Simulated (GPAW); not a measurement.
## Te K-edge XANES of zinc-blende (ZnTe)₁₋ₓ(CdTe)ₓ at x = 0.125

Aim: the Te K edge in zinc-blende (ZnTe)₁₋ₓ(CdTe)ₓ at x = 0.125, one member of a composition series.

Calculated with GPAW 26.7.0; X-ray absorption from dipole matrix elements to empty bands, plane-wave PAW PBE.

Report form: the programs' logs are mostly left out.

### Step 1. The structure

The cell holds 16 atoms: 7 Zn, 8 Te and 1 Cd. Its edges and angles: a = 8.699 Å, b = 8.699 Å, c = 8.699 Å, α = 60.0°, β = 60.0°, γ = 60.0°. 16-atom zinc-blende cell, 1 of 8 Zn sites taken by Cd at random, lattice constants typed for the ends and interpolated (Vegard).

### Step 2. Relaxation

The cell was built by hand, so its atoms are relaxed first: near-edge features follow bond lengths closely.

The input, relax.py:

```python
import numpy as np
from ase import Atoms
from ase.parallel import parprint, paropen
from gpaw import GPAW, PW, FermiDirac, Mixer, MixerDif, setup_paths
from ase.optimize import BFGS

atoms = Atoms('ZnTeZnTeZnTeZnTeZnTeZnTeCdTeZnTe',
    cell=[[0, 6.151125, 6.151125],
     [6.151125, 0, 6.151125],
     [6.151125, 6.151125, 0]],
    scaled_positions=[[0.00086, 0.002333, 0.999147],
     [0.125301, 0.124015, 0.12335],
     [0.999414, 0.002897, 0.498943],
     [0.126853, 0.128646, 0.628731],
     [0.000737, 0.49614, 0.999058],
     [0.127473, 0.622848, 0.12786],
     [0.998059, 0.500182, 0.496432],
     [0.124134, 0.625174, 0.625402],
     [0.498079, 0.001237, 0.99899],
     [0.622838, 0.13038, 0.124914],
     [0.501489, 0.002955, 0.503151],
     [0.627806, 0.125346, 0.625334],
     [0.497232, 0.499012, 0.000308],
     [0.623746, 0.627812, 0.12286],
     [0.496535, 0.50139, 0.499541],
     [0.624246, 0.621019, 0.626574]],
    pbc=True)
atoms.calc = GPAW(legacy_gpaw=True, mode=PW(400, force_complex_dtype=True), xc='PBE', setups={},
    kpts={'size': (3, 3, 3), 'gamma': True}, occupations=FermiDirac(0.08),
    charge=0, mixer=Mixer(0.1, 5, 50), maxiter=150,
    convergence={'density': 0.0001, 'eigenstates': 1e-6}, txt='relax.txt')
steps = []
opt = BFGS(atoms, logfile='-')
opt.attach(lambda: steps.append([atoms.get_potential_energy(), float(np.linalg.norm(atoms.get_forces(), axis=1).max())]))
done = opt.run(fmax=0.05, steps=30)
out = dict(done=bool(done), steps=steps, frac=atoms.get_scaled_positions().tolist())
import json
with paropen('out.json', 'w') as f:
    json.dump(out, f)
```

On the command line:

```console
OMP_NUM_THREADS=1 mpirun -n 4 gpaw python relax.py
```

Run time: 7.5 min. Hardware: 4 MPI ranks of Arm Neoverse V2, shared host; peak memory 0.42 GiB; 30 min of CPU time.

In 6 steps the energy fell by 369 meV (energies extrapolated to zero smearing) and the largest force to 0.048 eV/Å. Atom 10 (Te; the text counts from 1, the script from 0) is among those that moved most, by 0.14 Å.

### Step 3. The field without a hole

The ground state comes first: it tells whether the system has a gap, which decides how the excited electron is treated.

The input, scf.py:

```python
import numpy as np
from ase import Atoms
from ase.parallel import parprint, paropen
from gpaw import GPAW, PW, FermiDirac, Mixer, MixerDif, setup_paths
from gpaw.test import gen
setup_paths.insert(0, '.')
gen('Te', name='nch1s', xcname='PBE', corehole=(1, 0, 0), write_xml=True)
from gpaw.mpi import world
world.barrier()

atoms = Atoms('ZnTeZnTeZnTeZnTeZnTeZnTeCdTeZnTe',
    cell=[[0, 6.151125, 6.151125],
     [6.151125, 0, 6.151125],
     [6.151125, 6.151125, 0]],
    scaled_positions=[[0.9994794, 0.0009472, 0.0001896],
     [0.1252319, 0.1246972, 0.1252676],
     [0.0021147, 0.0014774, 0.5003719],
     [0.1266434, 0.1258951, 0.625794],
     [0.00048, 0.4985962, 0.999074],
     [0.1091755, 0.6303175, 0.1291216],
     [0.9986705, 0.5002815, 0.5001041],
     [0.1230258, 0.6260928, 0.6245787],
     [0.4993055, 0.0017816, 0.9994299],
     [0.6290086, 0.1107412, 0.1314097],
     [0.5015271, 0.0007515, 0.5024522],
     [0.6263733, 0.126774, 0.6253005],
     [0.4990109, 0.5006868, 0.9996562],
     [0.629638, 0.630885, 0.1287253],
     [0.4969327, 0.5011043, 0.4991019],
     [0.6280841, 0.6305288, 0.609833]],
    pbc=True)
atoms.calc = calc = GPAW(legacy_gpaw=True, mode=PW(400, force_complex_dtype=True), xc='PBE', setups={1: 'nch1s'},
    kpts={'size': (2, 2, 2), 'gamma': True}, occupations=FermiDirac(0.05),
    charge=0, mixer=Mixer(0.1, 5, 50), maxiter=150,
    convergence={'density': 0.0001, 'eigenstates': 1e-6}, txt='scf.txt')
energy = atoms.get_potential_energy() + calc.get_reference_energy()
ef = calc.get_fermi_level()
out = dict(energy=energy, fermi=ef, forces=atoms.get_forces().tolist())
parprint(f'all-electron energy {energy:.4f} eV, Fermi level {ef:.4f} eV')
ev = np.array([[calc.get_eigenvalues(k, s) for k in range(len(calc.get_ibz_k_points()))] for s in range(calc.get_number_of_spins())])
out['homo'], out['lumo'], out['counts'] = ev[ev < ef].max(), ev[ev > ef].min(), sorted(set((ev < ef).sum((0, 2)).tolist()))
out['filled'] = (ev[:, 0] < ef).sum(1).tolist()
import json
with paropen('out.json', 'w') as f:
    json.dump(out, f)
```

On the command line:

```console
OMP_NUM_THREADS=1 mpirun -n 4 gpaw python scf.py
```

Run time: 51 s. Hardware: 4 MPI ranks; peak memory 0.39 GiB; 3.4 min of CPU time.

The mesh shows a gap of 1.11 eV. The excited electron is kept all the same, so that all members of the series, with or without a gap, are treated alike.

### Step 4. Reference energy of the cell

The photon energy needs a difference of total energies, so the cell and mesh of the coming hole run are first run without a hole.

scf.py: that of step 3 with these lines changed.

```diff
@@ -32,3 +32,3 @@
 atoms.calc = calc = GPAW(legacy_gpaw=True, mode=PW(400, force_complex_dtype=True), xc='PBE', setups={1: 'nch1s'},
-    kpts={'size': (2, 2, 2), 'gamma': True}, occupations=FermiDirac(0.05),
+    kpts={'size': (3, 3, 3), 'gamma': True}, occupations=FermiDirac(0.02),
     charge=0, mixer=Mixer(0.1, 5, 50), maxiter=150,
```

Wall time 93 s (4 MPI ranks); peak memory 0.41 GiB; 6.2 min of CPU time.

Reference energy: -1972569.606 eV with the cores included.

### Step 5. Spectrum with XCH, Te atom 2

The holes are 8.7 Å apart. In GPAW the data set carries the hole's charge, so charge=0 means a charged cell and charge=-1 a neutral one. The excited electron is kept in the cell, where it fills the lowest empty states and screens the hole. After the field has converged, empty bands are computed with the density fixed and the dipole matrix elements are summed.

The absorber has 3 Zn at 2.66 Å and 1 Zn at 2.66 Å (tetrahedral).

The input, xas.py:

```python
import numpy as np
from ase import Atoms
from ase.parallel import parprint, paropen
from gpaw import GPAW, PW, FermiDirac, Mixer, MixerDif, setup_paths
from gpaw.test import gen
setup_paths.insert(0, '.')
gen('Te', name='fch1s', xcname='PBE', corehole=(1, 0, 1), write_xml=True)
from gpaw.mpi import world
world.barrier()

atoms = Atoms('ZnTeZnTeZnTeZnTeZnTeZnTeCdTeZnTe',
    cell=[[0, 6.151125, 6.151125],
     [6.151125, 0, 6.151125],
     [6.151125, 6.151125, 0]],
    scaled_positions=[[0.9994794, 0.0009472, 0.0001896],
     [0.1252319, 0.1246972, 0.1252676],
     [0.0021147, 0.0014774, 0.5003719],
     [0.1266434, 0.1258951, 0.625794],
     [0.00048, 0.4985962, 0.999074],
     [0.1091755, 0.6303175, 0.1291216],
     [0.9986705, 0.5002815, 0.5001041],
     [0.1230258, 0.6260928, 0.6245787],
     [0.4993055, 0.0017816, 0.9994299],
     [0.6290086, 0.1107412, 0.1314097],
     [0.5015271, 0.0007515, 0.5024522],
     [0.6263733, 0.126774, 0.6253005],
     [0.4990109, 0.5006868, 0.9996562],
     [0.629638, 0.630885, 0.1287253],
     [0.4969327, 0.5011043, 0.4991019],
     [0.6280841, 0.6305288, 0.609833]],
    pbc=True)
atoms.calc = calc = GPAW(legacy_gpaw=True, mode=PW(400, force_complex_dtype=True), xc='PBE', setups={1: 'fch1s'},
    kpts={'size': (3, 3, 3), 'gamma': True}, occupations=FermiDirac(0.04),
    charge=-1, mixer=Mixer(0.1, 5, 50), maxiter=150,
    convergence={'density': 0.0001, 'eigenstates': 1e-6}, txt='scf.txt')
energy = atoms.get_potential_energy() + calc.get_reference_energy()
ef = calc.get_fermi_level()
out = dict(energy=energy, fermi=ef, forces=atoms.get_forces().tolist())
parprint(f'all-electron energy {energy:.4f} eV, Fermi level {ef:.4f} eV')
ev = np.array([[calc.get_eigenvalues(k, s) for k in range(len(calc.get_ibz_k_points()))] for s in range(calc.get_number_of_spins())])
out['homo'], out['lumo'], out['counts'] = ev[ev < ef].max(), ev[ev > ef].min(), sorted(set((ev < ef).sum((0, 2)).tolist()))
out['filled'] = (ev[:, 0] < ef).sum(1).tolist()

from ase.units import Ha
from gpaw.xas import dipole_matrix_elements
nb = int(calc.get_number_of_electrons() / 2) + 237
top, nb = nb, nb + 8 + nb // 12
nscf = calc.fixed_density(kpts={'size': (3, 3, 3), 'gamma': True}, nbands=nb,
    convergence={'bands': top, 'eigenstates': 5e-3}, maxiter=60, txt='nscf.txt')
cell = atoms.cell.array
ops = [cell.T @ U.T @ np.linalg.inv(cell.T) for U in nscf.wfs.kd.symmetry.op_scc]
filled = [72]  # bands filled in the ground state, by spin
E = np.arange(-6, 30, 0.1)
fwhm = np.interp(E, [4, 25], [9.89, 9.89])
Y, X, zero, highest = 0, 0, 1e9, 1e9
for spin in range(nscf.get_number_of_spins()):
    wfs = nscf.wfs
    mine = wfs.bd.get_slice()  # this rank's bands
    A = dipole_matrix_elements(wfs.setups[1])
    eps = np.zeros((wfs.kd.nibzkpts, nb))
    d = np.zeros((3, A.shape[1], wfs.kd.nibzkpts, nb), complex)
    for kpt in wfs.kpt_u:
        if kpt.s == spin and 1 in kpt.P_ani:
            eps[kpt.k, mine] = kpt.eps_n * Ha
            d[:, :, kpt.k, mine] = (kpt.weight * wfs.nspins / 2) ** 0.5 * np.inner(A, kpt.P_ani[1])
    world.sum(eps)
    world.sum(d)
    T = np.einsum('amkn,bmkn->abkn', d, d.conj()).real
    T = sum(np.einsum('ai,ijkn,bj->abkn', R, T, R) for R in ops) / len(ops)
    empty = np.ones_like(eps, bool) & (np.arange(nb) >= filled[spin])
    zero, highest = min(zero, eps[empty].min()), min(highest, eps[:, top - 1].min())
    lines = [(eps, T, empty)] if spin == 0 else lines + [(eps, T, empty)]
for eps, T, empty in lines:
    f = np.einsum('aakn->akn', T).reshape(3, -1)
    x = eps.ravel() - zero
    w = np.interp(x, E, fwhm) / 2.35482
    g = np.exp(-0.5 * ((E[:, None] - x) / w) ** 2) / (w * (2 * np.pi) ** 0.5)
    Y = Y + (f * empty.ravel()) @ g.T
    X = X + (f * ~empty.ravel()) @ g.T
out.update(E=E.round(2).tolist(), xas=Y.tolist(), xes=X.tolist(), zero=zero, valid=highest - zero, nk=len(eps), nb=nb)
for i in range(0, len(E), 10):
    parprint(f'{E[i]:7.2f}', *(f'{v:10.3e}' for v in Y[:, i]))
import json
with paropen('out.json', 'w') as f:
    json.dump(out, f)
```

On the command line:

```console
OMP_NUM_THREADS=1 mpirun -n 4 gpaw python xas.py
```

Elapsed: 6.6 min, on 4 MPI ranks; peak memory 0.8 GiB; 27 min of CPU time.

The Te K spectrum, Te atom 2, excited-electron core hole (neutral cell) (energy from the bottom of the conduction band, which holds the excited electron; intensity scaled to a mean of 1 over the first 20 eV):

```csv
E (eV),intensity
-2.0,0.36
-1.0,0.47
0.0,0.59
1.0,0.72
2.0,0.83
3.0,0.94
4.0,1.02
5.0,1.08
6.0,1.12
7.0,1.13
8.0,1.12
9.0,1.09
10.0,1.06
11.0,1.03
12.0,1.01
13.0,0.99
14.0,0.98
15.0,0.98
16.0,0.99
17.0,1.00
18.0,1.01
19.0,1.02
20.0,1.03
21.0,1.02
22.0,1.01
23.0,1.00
24.0,0.98
25.0,0.96
26.0,0.94
27.0,0.92
28.0,0.90
```

Main maxima below 23 eV (height): 7.0 eV (1.13) and 20.0 eV (1.03). A K edge sees empty p states on the absorber.

The energy difference (zero at 31914 eV) isn't read as a photon energy: for so heavy an absorber the terms left out (the hole's spin, the functional's error) amount to tens of eV or more.

### Step 6. Cell without a hole, the energy reference

The absorbing element, whose data set is made anew, changes for the next run, so it gets a reference energy of its own.

scf.py: that of step 4 with these lines changed.

```diff
@@ -6,3 +6,3 @@
 setup_paths.insert(0, '.')
-gen('Te', name='nch1s', xcname='PBE', corehole=(1, 0, 0), write_xml=True)
+gen('Zn', name='nch1s', xcname='PBE', corehole=(1, 0, 0), write_xml=True)
 from gpaw.mpi import world
@@ -31,3 +31,3 @@
     pbc=True)
-atoms.calc = calc = GPAW(legacy_gpaw=True, mode=PW(400, force_complex_dtype=True), xc='PBE', setups={1: 'nch1s'},
+atoms.calc = calc = GPAW(legacy_gpaw=True, mode=PW(400, force_complex_dtype=True), xc='PBE', setups={0: 'nch1s'},
     kpts={'size': (3, 3, 3), 'gamma': True}, occupations=FermiDirac(0.02),
```

On the command line:

```console
OMP_NUM_THREADS=1 mpirun -n 4 gpaw python scf.py
```

Wall time 88 s (4 MPI ranks); peak memory 0.42 GiB.

Reference energy: -1972569.606 eV with the cores included.

### Step 7. Spectrum with XCH, Zn atom 1

The holes are 8.7 Å apart. The excited electron is kept in the cell, where it fills the lowest empty states and screens the hole. After the field has converged, empty bands are computed with the density fixed and the dipole matrix elements are summed.

The absorber has 2 Te at 2.63 Å and 2 Te at 2.66 Å (tetrahedral).

xas.py: that of step 5 with these lines changed.

```diff
@@ -6,3 +6,3 @@
 setup_paths.insert(0, '.')
-gen('Te', name='fch1s', xcname='PBE', corehole=(1, 0, 1), write_xml=True)
+gen('Zn', name='fch1s', xcname='PBE', corehole=(1, 0, 1), write_xml=True)
 from gpaw.mpi import world
@@ -31,3 +31,3 @@
     pbc=True)
-atoms.calc = calc = GPAW(legacy_gpaw=True, mode=PW(400, force_complex_dtype=True), xc='PBE', setups={1: 'fch1s'},
+atoms.calc = calc = GPAW(legacy_gpaw=True, mode=PW(400, force_complex_dtype=True), xc='PBE', setups={0: 'fch1s'},
     kpts={'size': (3, 3, 3), 'gamma': True}, occupations=FermiDirac(0.04),
@@ -53,3 +53,3 @@
 E = np.arange(-6, 30, 0.1)
-fwhm = np.interp(E, [4, 25], [9.89, 9.89])
+fwhm = np.interp(E, [4, 25], [1.67, 3.5])
 Y, X, zero, highest = 0, 0, 1e9, 1e9
@@ -58,3 +58,3 @@
     mine = wfs.bd.get_slice()  # this rank's bands
-    A = dipole_matrix_elements(wfs.setups[1])
+    A = dipole_matrix_elements(wfs.setups[0])
     eps = np.zeros((wfs.kd.nibzkpts, nb))
@@ -62,5 +62,5 @@
     for kpt in wfs.kpt_u:
-        if kpt.s == spin and 1 in kpt.P_ani:
+        if kpt.s == spin and 0 in kpt.P_ani:
             eps[kpt.k, mine] = kpt.eps_n * Ha
-            d[:, :, kpt.k, mine] = (kpt.weight * wfs.nspins / 2) ** 0.5 * np.inner(A, kpt.P_ani[1])
+            d[:, :, kpt.k, mine] = (kpt.weight * wfs.nspins / 2) ** 0.5 * np.inner(A, kpt.P_ani[0])
     world.sum(eps)
```

On the command line:

```console
OMP_NUM_THREADS=1 mpirun -n 4 gpaw python xas.py
```

Elapsed: 6.6 min, on 4 MPI ranks; peak memory 0.8 GiB; 26 min of CPU time.

The Zn K spectrum, Zn atom 1, excited-electron core hole (neutral cell) (energy from the bottom of the conduction band, which holds the excited electron; intensity scaled to a mean of 1 over the first 20 eV):

```csv
E (eV),isotropic,ε ∥ x,ε ∥ z
-2.0,0.00,0.00,0.00
-1.0,0.00,0.00,0.00
0.0,0.05,0.06,0.04
1.0,0.28,0.30,0.23
2.0,0.78,0.82,0.70
3.0,1.60,1.64,1.51
4.0,1.96,1.94,2.00
5.0,1.54,1.51,1.60
6.0,1.24,1.23,1.27
7.0,1.01,1.00,1.04
8.0,0.88,0.87,0.89
9.0,1.05,1.04,1.07
10.0,1.27,1.26,1.29
11.0,1.32,1.32,1.31
12.0,0.99,1.01,0.97
13.0,0.77,0.78,0.76
14.0,0.87,0.87,0.88
15.0,0.82,0.82,0.82
16.0,0.64,0.64,0.63
17.0,0.66,0.65,0.66
18.0,0.82,0.81,0.84
19.0,0.91,0.90,0.92
20.0,0.89,0.90,0.89
21.0,0.89,0.90,0.87
22.0,0.95,0.96,0.92
23.0,0.96,0.97,0.93
24.0,0.86,0.87,0.83
25.0,0.78,0.78,0.76
26.0,0.83,0.83,0.83
27.0,1.01,1.00,1.01
28.0,1.14,1.14,1.15
```

Main maxima below 28 eV (height): 3.8 eV (1.96), 10.6 eV (1.34), 14.4 eV (0.89) and 22.6 eV (0.97). 

The total-energy difference is 9692.29 eV. One term is added: -30.96 eV, since the hole is spin-paired here and a spin-polarised one costs that much less in the free atom (computed apart). The photon energy is then 9661.33 eV. The tabulated edge of the element is 9659 eV. The functional leaves an error of a few eV in such absolute values.

### Step 8. Results

* absorber and edge: Te K, atom 2 of the ground-state input (counted from 1)
* surroundings: 3 Zn at 2.66 Å and 1 Zn at 2.66 Å (tetrahedral)
* highest intensity below 22 eV: 7.0 eV above the zero, height 1.13

The Te K edge of atom 2, with 3 Zn at 2.66 Å and 1 Zn at 2.66 Å (tetrahedral), has its highest intensity of the first 22 eV at 7.0 eV above the zero, 1.1 times the mean level of the first 20 eV (Gaussian full width 9.89 eV). The script folds with a Gaussian, whereas the core hole's own line is a Lorentzian, so the onset is too steep and the first peak too high.

[Logs are printed without paths, hosts, clocks, repeated set-up lines and the standing remarks that a program may print on its own settings, such as how far it seeks lower states.]

[Hosts, paths, dates, database ids (printed as entryN), source tags and the programs' standing remarks are cut or masked in the printed files.]

[Lists of maxima count a maximum above −3 eV only where it reaches 4 % of the highest in the window and stands out from its surroundings by 2 % of it (1.5 % where it reaches 55 %); shoulders and weaker maxima are passed over, and of the rest the first, up to two pre-edge ones and the few strongest are named.]
